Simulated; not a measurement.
# Ta2CF2 MXene monolayer in a perpendicular field, part 2 of 2

What dipole does a perpendicular field induce in the Ta2CF2 MXene monolayer? A positive field points along +c.

Plane-wave DFT, PBE-D3(BJ), built-in PAW (the session's first sound run).

So far. Step 14 (Response at this level): The induced dipole is that of a conductor 5.30 Å thick. Step 15 (Same geometry, cutoff 420 eV, functional PBE): The dipole is 0.0257 e·Å.

## (16) Same geometry, cutoff 420 eV, functional PBE (run 2)

Input file input.yaml:

```yaml
crystal:
  lattice:
    - [3.1824949946, 0.0, 0.0]
    - [-1.5912474973, 2.7561215128, 0.0]
    - [0.0, 0.0, 23.0035240527]
  atoms:
    - { symbol: F, position: [0.3333333333, 0.6666666667, 0.3912444015] }
    - { symbol: Ta, position: [0.6666666667, 0.3333333333, 0.4524431154] }
    - { symbol: C, position: [0.0, 0.0, 0.5] }
    - { symbol: Ta, position: [0.3333333333, 0.6666666667, 0.5475568846] }
    - { symbol: F, position: [0.6666666667, 0.3333333333, 0.6087555985] }
kpoints:
  mp_grid: { grid: [6, 6, 1] }
hamiltonian:
  xc: pbe
scf:
  occupations: { method: fermi_dirac, width: 0.02585 }
  convergence: { dr2_threshold: 1.0e-09 }
efield:
  axis: 3
  dipole_correction: true
  ramp_position: 0.9248
  ramp_width: 0.1504
  amplitude: -0.1
output:
  write_potential: true
  write_density: true
  volumetric_format: npy
```

On the command line:

```sh
$ dft run input.yaml --threads 4 --pin off --max-ram 6144MiB --backend cpu --events-out ev --progress --plain --runs-dir out
```

The job ended after 1.8 s (4 threads of Arm Neoverse V1, shared host; peak memory 0.44 GiB; 6.3 s of CPU time).

The dipole is -0.0257 e·Å.

## (17) Response at this level

This step: plane-wave DFT, PBE, built-in PAW; response to a field along the normal, atoms held.

The induced dipole is that of a conductor 5.29 Å thick.

## (18) Same geometry, cutoff 500 eV, functional r2SCAN

This step: plane-wave DFT, r2SCAN, built-in PAW.

The geometry is kept and the functional is r2SCAN; other changes against the main runs: SCF threshold 1.0e-10 → 1.0e-09 eV, cutoff 420 → 500, k-mesh 18×18×1 → 6×6×1 and no dispersion term, which doesn't act on the electrons.

input.yaml, as its differences from that of step 16:

```diff
@@ -14,3 +14,3 @@
 hamiltonian:
-  xc: pbe
+  xc: r2scan
 scf:
@@ -23,3 +23,3 @@
   ramp_width: 0.1504
-  amplitude: -0.1
+  amplitude: 0.1
 output:
```

Elapsed: 5.5 s, on 4 threads; peak memory 0.78 GiB.

The dipole is 0.0252 e·Å.

## (19) Same geometry, cutoff 500 eV, functional r2SCAN (run 2)

input.yaml, as its differences from that of step 18:

```diff
@@ -23,3 +23,3 @@
   ramp_width: 0.1504
-  amplitude: 0.1
+  amplitude: -0.1
 output:
```

It took 5.4 s on 4 threads; peak memory 0.78 GiB.

The dipole is -0.0252 e·Å.

## (20) Response at this level

This step: plane-wave DFT, r2SCAN, built-in PAW; response to a field along the normal, atoms held.

The induced dipole is that of a conductor 5.20 Å thick.

## (21) Same geometry, cutoff 420 eV, functional HSE06

This step: plane-wave DFT, HSE06, built-in PAW.

The geometry is kept and the functional is HSE06; other changes against the main runs: SCF threshold 1.0e-10 → 1.0e-09 eV, k-mesh 18×18×1 → 6×6×1 and no dispersion term, which doesn't act on the electrons.

input.yaml, as its differences from that of step 19:

```diff
@@ -14,3 +14,3 @@
 hamiltonian:
-  xc: r2scan
+  xc: hse06
 scf:
@@ -23,3 +23,3 @@
   ramp_width: 0.1504
-  amplitude: -0.1
+  amplitude: 0.1
 output:
```

The job ended after 24 s (4 threads; peak memory 2.2 GiB).

The dipole is 0.0250 e·Å.

## (22) Same geometry, cutoff 420 eV, functional HSE06 (run 2)

input.yaml, as its differences from that of step 21:

```diff
@@ -23,3 +23,3 @@
   ramp_width: 0.1504
-  amplitude: 0.1
+  amplitude: -0.1
 output:
```

Wall time 23 s (4 threads); peak memory 2.2 GiB.

The dipole is -0.0250 e·Å.

## (23) Side by side

Times are for 4 threads of Arm Neoverse V1, shared host. Results by setting:

```tsv
no.	functional	field	dipole along the normal (e·Å)	time	memory (GiB)
1	lda	0.1 V/Å	0.02569	1.8 s	0.43
2	lda	-0.1 V/Å	-0.02569	1.8 s	0.43
3	pbe	0.1 V/Å	0.02566	1.8 s	0.44
4	pbe	-0.1 V/Å	-0.02566	1.8 s	0.44
5	r2scan	0.1 V/Å	0.02521	5.5 s	0.78
6	r2scan	-0.1 V/Å	-0.02520	5.4 s	0.78
7	hse06	0.1 V/Å	0.02504	24 s	2.2
8	hse06	-0.1 V/Å	-0.02504	23 s	2.2
```

## (24) Response at this level

This step: plane-wave DFT, HSE06, built-in PAW; response to a field along the normal, atoms held.

The induced dipole is that of a conductor 5.17 Å thick.

## (25) The same run with other settings: scf.algorithm = "direct_min" and basis.ecutwfc = "40.4 Ry"

This step: plane-wave DFT, PBE-D3(BJ), built-in PAW.

A run with a changed input: it repeats the earlier run at 0.1 V/Å with scf.algorithm to direct_min and basis.ecutwfc to 40.4 Ry.

input.yaml, the sections that differ from step 22:

```yaml
kpoints:
  mp_grid: { grid: [18, 18, 1] }
  band_path:
    path: [[0, 0, 0], [0.5, 0, 0], [0.33333333, 0.33333333, 0], [0, 0, 0]]
    npoints: 16
hamiltonian:
  xc: pbe
  dispersion: d3bj
scf:
  occupations: { method: fermi_dirac, width: 0.02585 }
  convergence: { dr2_threshold: 1.0e-10 }
  algorithm: direct_min
efield:
  axis: 3
  dipole_correction: true
  ramp_position: 0.9248
  ramp_width: 0.1504
  amplitude: 0.1
basis:
  ecutwfc: "40.4 Ry"
# crystal, output: as in step 22
```

Wall time 45 s (4 threads); peak memory 0.83 GiB; 2.9 min of CPU time.

This step gave:

```
energy at zero smearing : -21735.5087 eV
dipole along the normal : 0.02573 e·Å
```

The electronic bands at the labelled points (eV, zero at the Fermi level):

```tsv
point	band 19	band 20	band 21	band 22	band 23	band 24	band 25	band 26
Γ	-5.17	-5.17	-1.74	-1.74	-0.61	0.60	1.32	1.32
halfway	-5.65	-5.25	-3.09	-0.42	-0.30	0.77	1.43	1.74
M	-5.07	-5.04	-4.05	1.55	1.68	1.80	2.10	2.75
halfway	-5.79	-5.08	-2.91	0.14	0.90	1.86	2.10	2.74
K	-6.18	-5.10	-1.17	-0.65	-0.65	1.99	2.11	2.12
halfway	-5.68	-5.52	-2.44	-1.70	0.83	1.25	1.46	1.76
Γ	-5.17	-5.17	-1.74	-1.74	-0.61	0.60	1.32	1.32
```

```tsv
quantity	this run	earlier run	difference
dipole along the normal (e·Å)	0.02573	0.02573	3.1e-6
```

The dipole moves by under 0.5 % or 5e-5 e·Å. The run took 10 SCF cycles against 12.

Of the bands kept, 2 cross the Fermi level on this path.

## (26) Varying the input

An input spoilt on purpose, to show how the run answers: it repeats the earlier run at 0.1 V/Å with efield.ramp_width from 0.1504 to 0.9, and scf.max_iter set to 75.

input.yaml, as its differences from that of step 25:

```diff
@@ -22,3 +22,3 @@
   convergence: { dr2_threshold: 1.0e-10 }
-  algorithm: direct_min
+  max_iter: 75
 efield:
@@ -27,3 +27,3 @@
   ramp_position: 0.9248
-  ramp_width: 0.1504
+  ramp_width: 0.9
   amplitude: 0.1
@@ -33,3 +33 @@
   volumetric_format: npy
-basis:
-  ecutwfc: "40.4 Ry"
```

The job ended after 0.23 s (4 threads; peak memory 0.3 GiB).

The input was rejected at the start.

The program's message: “Error: efield: ion 0 (F) at fractional coordinate 0.3912 along the field axis lies inside the sawtooth ramp with 2 of the planes that the density is read on at each end, [0.9123, 0.8373] — the ramp mu …”

The fault put into the input: a ramp so wide that it reaches the atoms.

## (27) Summary of results

| Property | Result |
| --- | --- |
| gap without field | none |
| work function, upper face | 3.83 eV |
| equivalent conductor thickness, atoms held | 5.31 Å |
| equivalent conductor thickness, atoms relaxed | 5.99 Å |
| equivalent conductor thickness, LDA | 5.30 Å |
| equivalent conductor thickness, PBE | 5.29 Å |
| equivalent conductor thickness, r2SCAN | 5.20 Å |
| equivalent conductor thickness, HSE06 | 5.17 Å |

What this shows: The induced dipole equals that of a perfect conductor 5.31 Å thick, while the outer atoms lie 5.00 Å apart. Letting the atoms follow the field adds 0.69 Å to the equivalent conductor thickness: the ionic part of the response. Across the functionals the thickness runs from 5.17 to 5.30 Å; those runs use a coarser k-mesh, so they are to be compared with each other. There is no gap over 0.03 eV, with or without the field. The main runs have no spin polarisation; a magnetic state could lie lower and would change these results. Spin-orbit coupling is left out, which matters for the bands of elements this heavy. The MXene's terminations sit over the metal atoms of its far layer; the site over carbon or nitrogen, which some compounds prefer, was not run.

[Logs are printed without paths, hosts, clocks, repeated set-up lines and the standing remarks that a program may print on its own settings, such as how far it seeks lower states.]

[Hosts, paths, dates, database ids (printed as entryN), source tags and the programs' standing remarks are cut or masked in the printed files.]

[Maps of the electrostatic potential energy from the program leave out the sawtooth potential of an applied field or a dipole correction, so their vacuum need not be flat; planar profiles and work functions include it.]
